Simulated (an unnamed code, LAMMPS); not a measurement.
# Aqueous NH4+ and HSO4-, 4.9 mol of salt per kg of water at 330 K (179 atoms): a short ab initio trajectory, part 2 of 3

Wanted: a short trajectory of aqueous NH4+ and HSO4-, 4.9 mol of salt per kg of water at 330 K (179 atoms) with its pair distributions.

unnamed code; Kohn-Sham DFT, PBE+D3(BJ), PAW (set soft_2), plane waves.

The cell: 61 O, 4 S, 110 H and 4 N. The network of contacts between molecules at the start is that of the classical potential that made the cell. The concentration wasn't checked against solubility and may exceed it. The density was typed from a rule of thumb and may lie off the real one at this temperature. The Brillouin zone is sampled at Γ only, in a cell whose shortest periodic width is 12 Å.

So far. Step 3 (Single point at the start): Neighbours are counted within 1.21 Å (H-O), 1.27 Å (H-N), 2.08 Å (O-S).

### Step 4. Dynamics started at 330 K

Without a thermostat the total energy must stay constant, which tests forces and time step. The time step is 0.5 fs, short enough for the stretching of bonds to hydrogen.

Contents of input.yaml:

```yaml
crystal:
  lattice:
    - [11.956, 0.0, 0.0]
    - [0.0, 11.956, 0.0]
    - [0.0, 0.0, 11.956]
  atoms:
    [... the 179 atom lines of step 3 ...]
kpoints:
  mp_grid: { grid: [1, 1, 1] }
hamiltonian:
  xc: pbe
  dispersion: d3bj
scf:
  occupations: { method: fixed }
output:
  forces: true
md:
  timestep: 0.5
  n_steps: 250
  ensemble: nve
  temperature: 330
  initial_velocities: maxwell_boltzmann
  seed: 8679
```

Run with:

```sh
$ dft run input.yaml --threads 4 --pin off --max-ram 8192MiB --backend cpu --events-out ev --progress --plain --runs-dir out
```

Numbers of over 12 decimals in the logs are rounded to 6 here.

Log:

```text
Warning: md: disabling space-group detection — thermal motion breaks the input geometry's symmetry, so no spatial operation reduces the k-mesh or symmetrises the density; time reversal is kept, so that k and −k are solved as one point where they differ and the mesh holds both, and exact exchange and, on two spinor components, a DFT+U term hold to it where the run has them: [...]
[...]
Crystal: 179 atoms, lattice volume = 1709.062 Å³
Basis set: ecut = 420 eV, 33371 PW (Γ), exchange–correlation on 160×160×160 points (8 copies of the dense FFT grid, shifted against one another)
Bands: 439, of which v1, the nominal top of the filled ones, is band 260 counted from 1 (259 counted from 0)
Symmetry: 1 space group operations
k-points: 1
[...]
SCF iter   1: F=—  HF=-41524.102091 eV  |F-HF|=—  |Δ(HF+E_count)|=         —  Δρ=3.42e-3  dr2=2.63e-1  ethr=1.77e-3  ⟨swp⟩=5.0  Hψ=1539  notcnv=0  defer=172
[...]
SCF iter   9: F=-41523.941200 eV  HF=-41523.941200 eV  |F-HF|=1.32e-8  |Δ(HF+E_count)|=   3.25e-8  Δρ=2.03e-6  dr2=6.11e-8  ethr=1.92e-11  ⟨swp⟩=3.0  Hψ=1258  notcnv=0
SCF 1 converged in 9 iterations: F = -41523.941200 eV  dr2 = 6.11e-8
[...]
md step     0: t =     0.00 fs  T =   330.0 K  F+E_penalty+E_count = -41523.94120022 eV  E_kin = 7.592732 eV  conserved = -41516.34846789 eV  (9 SCF iters)
[... from here on, the SCF cycles and remarks between the steps are left out ...]
md step     1: t =     0.50 fs  T =   333.6 K  F+E_penalty+E_count = -41524.02899675 eV  E_kin = 7.676615 eV  conserved = -41516.35238125 eV  (8 SCF iters)
md step     2: t =     1.00 fs  T =   335.7 K  F+E_penalty+E_count = -41524.07838561 eV  E_kin = 7.723024 eV  conserved = -41516.35536205 eV  (8 SCF iters)
md step     3: t =     1.50 fs  T =   334.6 K  F+E_penalty+E_count = -41524.05348050 eV  E_kin = 7.699645 eV  conserved = -41516.35383503 eV  (8 SCF iters)
md step     4: t =     2.00 fs  T =   332.0 K  F+E_penalty+E_count = -41523.98643824 eV  E_kin = 7.639180 eV  conserved = -41516.34725798 eV  (8 SCF iters)
md step     5: t =     2.50 fs  T =   332.1 K  F+E_penalty+E_count = -41523.98118321 eV  E_kin = 7.640998 eV  conserved = -41516.34018546 eV  (6 SCF iters)
md step     6: t =     3.00 fs  T =   339.2 K  F+E_penalty+E_count = -41524.14458024 eV  E_kin = 7.805519 eV  conserved = -41516.33906169 eV  (4 SCF iters)
md step     7: t =     3.50 fs  T =   354.1 K  F+E_penalty+E_count = -41524.49330280 eV  E_kin = 8.147382 eV  conserved = -41516.34592110 eV  (4 SCF iters)
md step     8: t =     4.00 fs  T =   372.4 K  F+E_penalty+E_count = -41524.92495117 eV  E_kin = 8.568824 eV  conserved = -41516.35612743 eV  (4 SCF iters)
md step     9: t =     4.50 fs  T =   387.8 K  F+E_penalty+E_count = -41525.28516395 eV  E_kin = 8.922464 eV  conserved = -41516.36270037 eV  (4 SCF iters)
md step    10: t =     5.00 fs  T =   395.9 K  F+E_penalty+E_count = -41525.47037968 eV  E_kin = 9.108241 eV  conserved = -41516.36213857 eV  (8 SCF iters)
md step    11: t =     5.50 fs  T =   396.6 K  F+E_penalty+E_count = -41525.48145187 eV  E_kin = 9.124998 eV  conserved = -41516.35645367 eV  (5 SCF iters)
md step    12: t =     6.00 fs  T =   393.2 K  F+E_penalty+E_count = -41525.39677755 eV  E_kin = 9.046286 eV  conserved = -41516.35049147 eV  (4 SCF iters)
md step    13: t =     6.50 fs  T =   389.2 K  F+E_penalty+E_count = -41525.30270211 eV  E_kin = 8.955234 eV  conserved = -41516.34746839 eV  (4 SCF iters)
md step    14: t =     7.00 fs  T =   386.7 K  F+E_penalty+E_count = -41525.24523391 eV  E_kin = 8.898265 eV  conserved = -41516.34696906 eV  (5 SCF iters)
md step    15: t =     7.50 fs  T =   386.2 K  F+E_penalty+E_count = -41525.23311257 eV  E_kin = 8.886331 eV  conserved = -41516.34678199 eV  (4 SCF iters)
md step    16: t =     8.00 fs  T =   387.8 K  F+E_penalty+E_count = -41525.26791715 eV  E_kin = 8.922064 eV  conserved = -41516.34585314 eV  (4 SCF iters)
md step    17: t =     8.50 fs  T =   391.8 K  F+E_penalty+E_count = -41525.35949069 eV  E_kin = 9.014248 eV  conserved = -41516.34524225 eV  (4 SCF iters)
md step    18: t =     9.00 fs  T =   398.3 K  F+E_penalty+E_count = -41525.51181236 eV  E_kin = 9.164998 eV  conserved = -41516.34681422 eV  (4 SCF iters)
md step    19: t =     9.50 fs  T =   406.2 K  F+E_penalty+E_count = -41525.69727460 eV  E_kin = 9.346015 eV  conserved = -41516.35125969 eV  (4 SCF iters)
md step    20: t =    10.00 fs  T =   412.5 K  F+E_penalty+E_count = -41525.84840667 eV  E_kin = 9.491538 eV  conserved = -41516.35686871 eV  (9 SCF iters)
md step    21: t =    10.50 fs  T =   414.0 K  F+E_penalty+E_count = -41525.88480457 eV  E_kin = 9.524849 eV  conserved = -41516.35995557 eV  (5 SCF iters)
md step    22: t =    11.00 fs  T =   409.0 K  F+E_penalty+E_count = -41525.76776982 eV  E_kin = 9.410533 eV  conserved = -41516.35723725 eV  (5 SCF iters)
md step    23: t =    11.50 fs  T =   399.7 K  F+E_penalty+E_count = -41525.54630451 eV  E_kin = 9.197173 eV  conserved = -41516.34913184 eV  (4 SCF iters)
[...]
md step   243: t =   121.50 fs  T =   383.9 K  F+E_penalty+E_count = -41525.17739409 eV  E_kin = 8.831769 eV  conserved = -41516.34562487 eV  (4 SCF iters)
md step   244: t =   122.00 fs  T =   382.8 K  F+E_penalty+E_count = -41525.15320442 eV  E_kin = 8.807005 eV  conserved = -41516.34619978 eV  (5 SCF iters)
md step   245: t =   122.50 fs  T =   384.6 K  F+E_penalty+E_count = -41525.19792706 eV  E_kin = 8.849133 eV  conserved = -41516.34879394 eV  (4 SCF iters)
md step   246: t =   123.00 fs  T =   387.7 K  F+E_penalty+E_count = -41525.27207128 eV  E_kin = 8.920129 eV  conserved = -41516.35194262 eV  (5 SCF iters)
md step   247: t =   123.50 fs  T =   390.0 K  F+E_penalty+E_count = -41525.32694569 eV  E_kin = 8.972814 eV  conserved = -41516.35413150 eV  (5 SCF iters)
md step   248: t =   124.00 fs  T =   390.0 K  F+E_penalty+E_count = -41525.32827004 eV  E_kin = 8.973816 eV  conserved = -41516.35445369 eV  (5 SCF iters)
md step   249: t =   124.50 fs  T =   387.6 K  F+E_penalty+E_count = -41525.27132627 eV  E_kin = 8.918733 eV  conserved = -41516.35259326 eV  (5 SCF iters)
md step   250: t =   125.00 fs  T =   384.1 K  F+E_penalty+E_count = -41525.18615525 eV  E_kin = 8.837280 eV  conserved = -41516.34887545 eV  (9 SCF iters)
SCF converged after 9 iterations
Free energy (F): -41525.186155 eV
[...]
Internal energy: -41525.186155 eV  (E = F + TS)
E sigma→0 (E₀):  -41525.186155 eV
Fermi energy:    -1.382010 eV
[...]
--- Forces (eV/Å), atoms counted from 1 ---
  atom   1  O     -1.36763250     1.06444630    -0.30472266
  atom   2  S     -1.61847550    -1.23970434    -0.92444930
  atom   3  O     -0.53411955     1.49820326     1.57531900
  atom   4  O      0.79880840     0.70787267    -0.12186297
  atom   5  O      1.27733737    -0.80848890    -0.09048064
  atom   6  H      0.65910941    -1.19832566    -0.63507452
  atom   7  O     -0.79441497    -0.58697069     0.74088425
  atom   8  S      0.00738168    -0.01530606     0.73942227
  atom   9  O     -1.04632264     1.11082555    -2.40169248
  atom  10  O      0.92629772    -0.78405450    -0.06568651
  atom  11  O      0.34869247     0.18877436     0.74393244
  atom  12  H     -0.36457177     0.36918650    -0.12129543
  atom  13  O      2.20850659    -0.16867155     0.15358207
  atom  14  S     -0.74994217    -3.31602911    -0.61093023
[...]
atom 178  H      1.12782212    -0.39464122     0.01947461
  atom 179  H     -0.55402246    -0.98253421    -0.38938428
  max |Σ_I F_I| component: 3.68e-5 eV/Å
--- MD trajectory: 250 steps, t = 0.0 → 125.0 fs ---
  final state: T = 384.1 K   F+E_penalty+E_count = -41525.18615525 eV   E_kin = 8.837280 eV
  conserved energy: peak-to-peak 2.402e-2 eV (1.342e-4 eV/atom) over 125.0 fs
```

Run time: 34 min. Hardware: 4 threads of Arm Neoverse V2, shared host; peak memory 2 GiB.

The program notes that it switched symmetry off.

The trajectory, sampled:

```tsv
time (fs)	T (K)	potential (meV/atom)	conserved (meV/atom)
0.0	330	0.0	0.00
8.5	392	-7.9	0.02
16.5	411	-10.4	0.01
25.0	439	-14.0	-0.01
33.5	422	-11.8	-0.01
41.5	468	-17.8	-0.02
50.0	446	-14.9	-0.03
58.5	430	-12.9	-0.03
66.5	403	-9.4	0.01
75.0	417	-11.1	0.03
83.5	431	-13.0	-0.03
91.5	403	-9.4	-0.02
100.0	412	-10.6	-0.02
108.5	443	-14.5	-0.01
116.5	415	-10.9	-0.01
125.0	384	-7.0	0.00
```

Mean square displacement from the first frame to the last: O 0.39 Å², S 0.10 Å², H 0.75 Å², N 0.57 Å².

The mean square displacement by time lag:

```tsv
time lag (fs)	H (Å²)	N (Å²)	O (Å²)	S (Å²)
0.5	2.4e-4	2.6e-5	1.9e-5	9.0e-6
3.0	0.00780	9.3e-4	6.8e-4	3.2e-4
5.5	0.0219	0.00298	0.00225	0.00106
10.5	0.0592	0.0101	0.00780	0.00352
13.0	0.0821	0.0152	0.0117	0.00507
16.0	0.108	0.0224	0.0171	0.00706
18.5	0.128	0.0295	0.0222	0.00874
21.0	0.150	0.0376	0.0278	0.0104
26.0	0.196	0.0568	0.0403	0.0135
28.5	0.216	0.0677	0.0471	0.0150
31.5	0.238	0.0819	0.0558	0.0167
34.0	0.254	0.0944	0.0633	0.0182
36.5	0.266	0.108	0.0711	0.0196
41.5	0.290	0.135	0.0875	0.0224
44.0	0.303	0.149	0.0960	0.0238
47.0	0.320	0.167	0.106	0.0255
49.5	0.334	0.183	0.115	0.0270
52.0	0.347	0.199	0.124	0.0286
57.0	0.370	0.232	0.142	0.0328
59.5	0.380	0.249	0.151	0.0353
62.5	0.392	0.270	0.162	0.0388
```

The drift taken off is the plain mean over atoms, not the centre of mass, so with hydrogen in the cell the heavy atoms' values at short lags are too large.

Over the second half of 125 fs the temperature averages 417 K with swings of 17 K r.m.s. The conserved energy stays within 0.13 meV/atom, peak to peak. From first frame to last H has the largest mean square displacement, 0.75 Å² at the end; the farthest move is 2.82 Å. The mean temperature of 417 K lies well off the 330 K of the input: without a thermostat, the energy that the start releases heats the cell. The run spans 0.12 ps, too short for its means to be equilibrium values.

### Step 5. Distances and neighbours late in the run

The g(r) is a mean over the second half; what follows it is taken at the last frame.

Bonds before and after, by the cutoffs listed below:

```tsv
pair	bonds before	bonds after	mean before (Å)	mean after (Å)	spread before (Å)	spread after (Å)
H-O	94	94	0.999	0.984	0.008	0.034
H-N	16	16	1.041	1.048	0.026	0.038
O-S	16	16	1.473	1.522	0.077	0.045
```

Density 1.24 g/cm³, 9.548 Å³ an atom.

Mean of 14 frames. g(r), total and by pair (bins of 0.2 Å):

```tsv
r (Å)	total	H-H	H-O	H-N	H-S	O-O	O-N
0.90	2.85	0.00	6.75	1.16	0.00	0.00	0.00
1.10	1.87	0.00	3.06	21.54	0.00	0.00	0.00
1.30	0.01	0.00	0.03	0.00	0.00	0.00	0.00
1.50	1.01	1.62	0.29	0.00	0.00	0.00	0.00
1.70	0.92	1.39	0.90	0.00	0.00	0.00	0.00
1.90	0.47	0.40	0.77	0.00	0.00	0.00	0.00
2.10	0.54	0.77	0.55	0.00	0.68	0.00	0.00
2.30	0.62	1.04	0.40	0.00	0.63	0.38	0.00
2.50	0.81	1.06	0.47	0.05	0.38	1.70	0.06
2.70	0.89	0.86	0.73	0.22	0.94	1.69	2.08
2.90	0.96	0.81	0.98	0.56	1.25	1.39	2.25
3.10	1.10	0.89	1.22	1.44	1.28	1.29	1.79
3.30	1.19	1.01	1.37	1.78	1.10	1.07	0.95
3.50	1.09	1.04	1.19	1.64	0.92	0.77	1.02
3.70	1.11	1.20	1.08	1.34	0.83	0.84	1.20
3.90	1.09	1.15	1.04	1.05	1.00	1.04	1.12
4.10	1.01	1.08	1.02	0.99	1.04	0.79	0.51
4.30	1.02	0.99	1.05	1.14	1.19	0.87	1.11
4.50	0.93	0.94	0.91	0.81	1.13	0.94	1.54
4.70	0.98	1.01	0.95	0.75	1.10	1.01	0.94
4.90	1.00	1.00	0.96	0.65	1.09	1.23	1.38
5.10	0.98	0.98	0.95	0.80	0.92	1.08	0.96
5.30	0.98	0.95	1.00	0.81	1.01	1.07	0.72
5.50	0.98	0.95	1.02	1.06	0.93	1.01	0.88
5.70	0.99	0.99	1.02	1.04	0.98	0.92	0.93
5.90	1.00	1.02	1.03	0.90	0.90	0.95	0.93
```

Bonds by pair of elements; cutoffs follow the first minimum of g(r), held within bounds set by covalent radii, and pairs that aren't listed don't count as bonded:

```tsv
pair A-B	cutoff (Å)	bonds	mean length (Å)	spread (Å)	shortest (Å)	B about A	A about B
H-O	1.21	94	0.984	0.034	0.931	0.855	1.54
H-N	1.27	16	1.05	0.038	0.989	0.145	4
O-S	2.02	16	1.52	0.045	1.43	0.262	4
```

How many atoms have how many bonded neighbours:

```tsv
element	mean	1	2	4
H	1	110	0	0
N	4	0	0	4
O	1.80	12	49	0
S	4	0	0	4
```

Bond angles (no mean is given where the spread exceeds 20°):

```tsv
angle	count	mean (°)	spread (°)
H-O-H	45	108	5.6
O-S-O	24	109	6.6
H-N-H	24	109	5.2
H-O-S	4	113	3.9
```

Hydrogen bonds between water molecules (O–O under 3.5 Å, H–O···O angle under 30°):

```tsv
hydrogen bonds to other water	molecules
0	2
1	12
2	9
3	14
4	8
```

Bond length by coordination (bonds to H left out):

```tsv
element	coordination	atoms	mean bond length (Å)
O	1	12	1.50
O	2	4	1.58
```

By these cutoffs all H atoms have 1, all N atoms have 4, 80 % of O atoms have 2 and all S atoms have 4 bonded neighbours. The H-O-H angle averages 108° with a spread of 6°. The 45 water molecules hold 2.31 hydrogen bonds each to other water on average, with a mean O–O distance of 2.87 Å.

(Part 2 of 3 ends here.)

[Logs are printed without paths, hosts, clocks, repeated set-up lines and the standing remarks that a program may print on its own settings, such as how far it seeks lower states.]

[Hosts, paths, dates, database ids (printed as entryN), source tags and the programs' standing remarks are cut or masked in the printed files.]
